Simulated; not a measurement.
# Scatterers in a linear C chain, part 2 of 6

Aim: how strongly do single defects scatter electrons in this chain?

DFT PBE, plane waves, PAW; relaxation of a chain's period (the session's first sound run).

So far. Step 2 (Relaxing the period): The cell's length comes to 1.283 Å with no moment. Step 3 (The wire at its relaxed period): At the computed energy nearest the Fermi level there are 2 channels a spin, and the thermal average gives 2.00 G₀.

## (4) Relaxing the junction, 17 atoms, defect S placed at the side, top site

This step: DFT PBE, plane waves, PAW; relaxation of a junction in a chain, ends held.

System of this step: linear C chain, S placed at the side, top site. The cell holds 17 atoms: 16 C and 1 S. Cell: a = 7.500 Å, b = 7.500 Å, c = 20.520 Å, α = 90.0°, β = 90.0°, γ = 90.0°. Regions: held atoms, 7 atoms (7 C); free atoms, 10 atoms (9 C and 1 S). Vacuum lies along a and b. The structure's axis is c.

10 atoms at the defect are free to relax, while 7 stay where the perfect chain has them, so that the ends still repeat as a lead.

File input.yaml:

```yaml
crystal:
  lattice:
    - [7.5, 0.0, 0.0]
    - [0.0, 7.5, 0.0]
    - [0.0, 0.0, 20.5202488107]
  atoms:
    - { symbol: C, position: [0.5, 0.5, 0.0] }
    - { symbol: C, position: [0.5, 0.5, 0.0625] }
    - { symbol: C, position: [0.5, 0.5, 0.125] }
    - { symbol: C, position: [0.5, 0.5, 0.1875] }
    - { symbol: C, position: [0.5, 0.5, 0.25] }
    - { symbol: C, position: [0.5, 0.5, 0.3125] }
    - { symbol: C, position: [0.5, 0.5, 0.375] }
    - { symbol: C, position: [0.5, 0.5, 0.4375] }
    - { symbol: C, position: [0.5, 0.5, 0.5] }
    - { symbol: C, position: [0.5, 0.5, 0.5625] }
    - { symbol: C, position: [0.5, 0.5, 0.625] }
    - { symbol: C, position: [0.5, 0.5, 0.6875] }
    - { symbol: C, position: [0.5, 0.5, 0.75] }
    - { symbol: C, position: [0.5, 0.5, 0.8125] }
    - { symbol: C, position: [0.5, 0.5, 0.875] }
    - { symbol: C, position: [0.5, 0.5, 0.9375] }
    - { symbol: S, position: [0.5, 0.734093333, 0.5] }
kpoints:
  mp_grid: { grid: [1, 1, 3] }
scf:
  occupations: { method: fermi_dirac, width: 0.05 }
hamiltonian:
  xc: pbe
relax:
  constraints: [{ sites: [0, 1, 2, 3, 13, 14, 15] }]
  f_tol: 0.03
  max_steps: 40
```

Launch:

```sh
> dft run input.yaml --threads 4 --pin off --max-ram 8192MiB --backend cpu --events-out ev --progress --plain --runs-dir out
```

Numbers of over 12 decimals in the logs are rounded to 6 here.

Output:

```text
[...]
Crystal: 17 atoms, lattice volume = 1154.264 Å³
Basis set: ecut = 420 eV, 22613 PW (Γ), exchange–correlation on 108×108×288 points (8 copies of the dense FFT grid, shifted against one another)
Bands: 52, of which v1, the nominal top of the filled ones, is band 35 counted from 1 (34 counted from 0)
Symmetry: 4 space group operations
[...]
k-points: 2 of 3
[...]
SCF iter   1: F=—  HF=-4898.962819 eV  |F-HF|=—  |Δ(HF+E_count)|=         —  Δρ=6.84e-3  dr2=2.65e0  ethr=1.77e-3  ⟨swp⟩=13.0  Hψ=712  notcnv=0  defer=5
[...]
SCF iter   8: F=-4898.753602 eV  HF=-4898.753603 eV  |F-HF|=1.32e-7  |Δ(HF+E_count)|=   1.29e-5  Δρ=1.13e-5  dr2=2.49e-6  ethr=3.21e-8  ⟨swp⟩=4.0  Hψ=309  notcnv=0
SCF 1 converged in 8 iterations: F = -4898.753602 eV  dr2 = 2.49e-6
[...]
relax step   1: F+E_penalty+E_count = -4898.75360245 eV  Δ(F+E_penalty+E_count) = +0.000e0 eV  max|allowed force component| = 3.627e0 eV/Å  Δτ_max = 0.0000 Å  (8 SCF iters, dr2 threshold 2.25e-5 eV, accepted)
[...]
SCF iter   6: F=-4899.087081 eV  HF=-4899.087087 eV  |F-HF|=6.55e-6  |Δ(HF+E_count)|=   7.92e-5  Δρ=4.08e-5  dr2=1.42e-5  ethr=1.43e-7  ⟨swp⟩=3.0  Hψ=402  notcnv=0
SCF 2 converged in 6 iterations: F = -4899.087081 eV  dr2 = 1.42e-5
relax step   2: F+E_penalty+E_count = -4899.08708082 eV  Δ(F+E_penalty+E_count) = -3.335e-1 eV  max|allowed force component| = 1.729e0 eV/Å  Δτ_max = 0.1576 Å  (6 SCF iters, dr2 threshold 1.00e-4 eV, accepted)
[...]
SCF iter   6: F=-4899.397558 eV  HF=-4899.397560 eV  |F-HF|=2.12e-6  |Δ(HF+E_count)|=   8.11e-6  Δρ=2.63e-5  dr2=5.89e-6  ethr=1.10e-7  ⟨swp⟩=4.0  Hψ=323  notcnv=0
SCF 3 converged in 6 iterations: F = -4899.397558 eV  dr2 = 5.89e-6
[...]
relax step   3: F+E_penalty+E_count = -4899.39755827 eV  Δ(F+E_penalty+E_count) = -3.105e-1 eV  max|allowed force component| = 2.318e0 eV/Å  Δτ_max = 0.1944 Å  (6 SCF iters, dr2 threshold 1.00e-4 eV, accepted)
[... from here on, the SCF cycles and remarks between the steps are left out ...]
relax step   4: F+E_penalty+E_count = -4899.72454395 eV  Δ(F+E_penalty+E_count) = -3.270e-1 eV  max|allowed force component| = 2.472e0 eV/Å  Δτ_max = 0.2000 Å  (6 SCF iters, dr2 threshold 1.00e-4 eV, accepted)
relax step   5: F+E_penalty+E_count = -4900.04606009 eV  Δ(F+E_penalty+E_count) = -3.215e-1 eV  max|allowed force component| = 1.311e0 eV/Å  Δτ_max = 0.1944 Å  (6 SCF iters, dr2 threshold 1.00e-4 eV, accepted)
relax step   6: F+E_penalty+E_count = -4900.14275436 eV  Δ(F+E_penalty+E_count) = -9.669e-2 eV  max|allowed force component| = 6.493e-1 eV/Å  Δτ_max = 0.2000 Å  (7 SCF iters, dr2 threshold 1.00e-4 eV, accepted)
relax step   7: F+E_penalty+E_count = -4900.11256803 eV  Δ(F+E_penalty+E_count) = +3.019e-2 eV  max|allowed force component| = 1.461e0 eV/Å  Δτ_max = 0.0990 Å  (5 SCF iters, dr2 threshold 1.00e-4 eV, rejected (line search))
relax step   8: F+E_penalty+E_count = -4900.16737601 eV  Δ(F+E_penalty+E_count) = -2.462e-2 eV  max|allowed force component| = 2.904e-1 eV/Å  Δτ_max = 0.0481 Å  (11 SCF iters, accepted)
relax step   9: F+E_penalty+E_count = -4900.17102469 eV  Δ(F+E_penalty+E_count) = -3.649e-3 eV  max|allowed force component| = 1.144e-1 eV/Å  Δτ_max = 0.0607 Å  (5 SCF iters, dr2 threshold 1.69e-5 eV, accepted)
relax step  10: F+E_penalty+E_count = -4900.17150839 eV  Δ(F+E_penalty+E_count) = -4.837e-4 eV  max|allowed force component| = 2.024e-2 eV/Å  Δτ_max = 0.0180 Å  (6 SCF iters, dr2 threshold 2.03e-6 eV, accepted)
[...]
SCF iter   4: F=-4900.171509 eV  HF=-4900.171509 eV  |F-HF|=2.51e-8  |Δ(HF+E_count)|=   1.01e-8  Δρ=1.57e-6  dr2=4.95e-8  ethr=1.43e-10  ⟨swp⟩=2.5  Hψ=341  notcnv=0
SCF 11 converged in 4 iterations: F = -4900.171509 eV  dr2 = 4.95e-8
relax step  11: F+E_penalty+E_count = -4900.17150911 eV  Δ(F+E_penalty+E_count) = -7.215e-7 eV  max|allowed force component| = 2.033e-2 eV/Å  Δτ_max = 0.0000 Å  (4 SCF iters, accepted)
SCF converged after 4 iterations
Free energy (F): -4900.171509 eV
[...]
Internal energy: -4900.110917 eV  (E = F + TS)
E sigma→0 (E₀):  -4900.141213 eV
Entropy (-TS):   -0.060593 eV (-3.564 meV/atom)
Fermi energy:    -3.683148 eV
[...]
--- Forces (eV/Å), atoms counted from 1 ---
  atom   1  C      0.00000000     0.00231702     0.00000000
  atom   2  C      0.00000000    -0.00618573    -0.40591959
  atom   3  C      0.00000000    -0.02314400     0.91439675
  atom   4  C      0.00000000     0.01888581     0.10658939
  atom   5  C      0.00000000     0.00059137    -0.01001468
  atom   6  C      0.00000000     0.00522756    -0.00807198
  atom   7  C      0.00000000    -0.00233384     0.00425121
  atom   8  C      0.00000000    -0.00138465    -0.00060048
  atom   9  C      0.00000000     0.02033325     0.00000000
  atom  10  C      0.00000000    -0.00138465     0.00060048
  atom  11  C      0.00000000    -0.00233384    -0.00425121
  atom  12  C      0.00000000     0.00522756     0.00807198
  atom  13  C      0.00000000     0.00059137     0.01001468
  atom  14  C      0.00000000     0.01888581    -0.10658939
  atom  15  C      0.00000000    -0.02314400    -0.91439675
  atom  16  C      0.00000000    -0.00618573     0.40591959
  atom  17  S      0.00000000    -0.00589660     0.00000000
  max |Σ_I F_I| component: 6.67e-5 eV/Å
--- Relaxed structure (11 steps of the walk, 10 accepted, 0 SCFs on fresh bases) ---
  F+E_penalty+E_count = -4900.17150911 eV   max|allowed force component| = 2.033e-2 eV/Å
  atoms:
    - { symbol: C, position: [0.5, 0.5, 0.0] }
    - { symbol: C, position: [0.5, 0.5, 0.0625] }
    - { symbol: C, position: [0.5, 0.5, 0.125] }
    - { symbol: C, position: [0.5, 0.5, 0.1875] }
    - { symbol: C, position: [0.5, 0.503335, 0.251124] }
    - { symbol: C, position: [0.5, 0.511321, 0.313133] }
    - { symbol: C, position: [0.5, 0.529184, 0.377049] }
    - { symbol: C, position: [0.5, 0.555775, 0.437669] }
    - { symbol: C, position: [0.5, 0.630459, 0.5] }
    - { symbol: C, position: [0.5, 0.555775, 0.562331] }
    - { symbol: C, position: [0.5, 0.529184, 0.622951] }
    - { symbol: C, position: [0.5, 0.511321, 0.686867] }
    - { symbol: C, position: [0.5, 0.503335, 0.748876] }
    - { symbol: C, position: [0.5, 0.5, 0.812500] }
    - { symbol: C, position: [0.5, 0.5, 0.875] }
    - { symbol: C, position: [0.5, 0.5, 0.937500] }
    - { symbol: S, position: [0.5, 0.857909, 0.5] }
```

Elapsed: 30 s, on 4 threads of Arm Neoverse V1, shared host; peak memory 0.99 GiB; 1.9 min of CPU time.

Step by step:

```csv
step,energy less that of the first step (eV),largest force component (eV/Å)
1,0.0000,3.6270
2,-0.3335,1.7289
3,-0.6440,2.3180
4,-0.9709,2.4719
5,-1.2925,1.3106
6,-1.3892,0.6493
7,-1.3590,1.4606
8,-1.4138,0.2904
9,-1.4174,0.1144
10,-1.4179,0.0202
11,-1.4179,0.0203
```

Relaxation step 7 was tried and not accepted.

Forces are held to the 4 operations that the run works with; a distortion that breaks them can't arise in this run.

The atoms that moved most (Å):

```csv
atom,dx,dy,dz,length
C9,0.000,0.978,0.000,0.978
S17,0.000,0.929,0.000,0.929
C10,0.000,0.418,-0.003,0.418
C8,0.000,0.418,0.003,0.418
C11,0.000,0.219,-0.042,0.223
C7,0.000,0.219,0.042,0.223
C12,0.000,0.085,-0.013,0.086
C6,0.000,0.085,0.013,0.086
```

Numbers from this step:

```yaml
energy_at_zero_smearing: -4900.1412 eV
```

The largest force component on a free atom ends at 0.020 eV/Å, under the limit of 0.03. S ends nearest to C at 1.71 Å. 1 atom of the wire itself, hydrogen apart, moved by over 0.45 Å, up to 0.98 Å.

[end of part 2 of 6]

[Logs are printed without paths, hosts, clocks, repeated set-up lines and the standing remarks that a program may print on its own settings, such as how far it seeks lower states.]

[Hosts, paths, dates, database ids (printed as entryN), source tags and the programs' standing remarks are cut or masked in the printed files.]
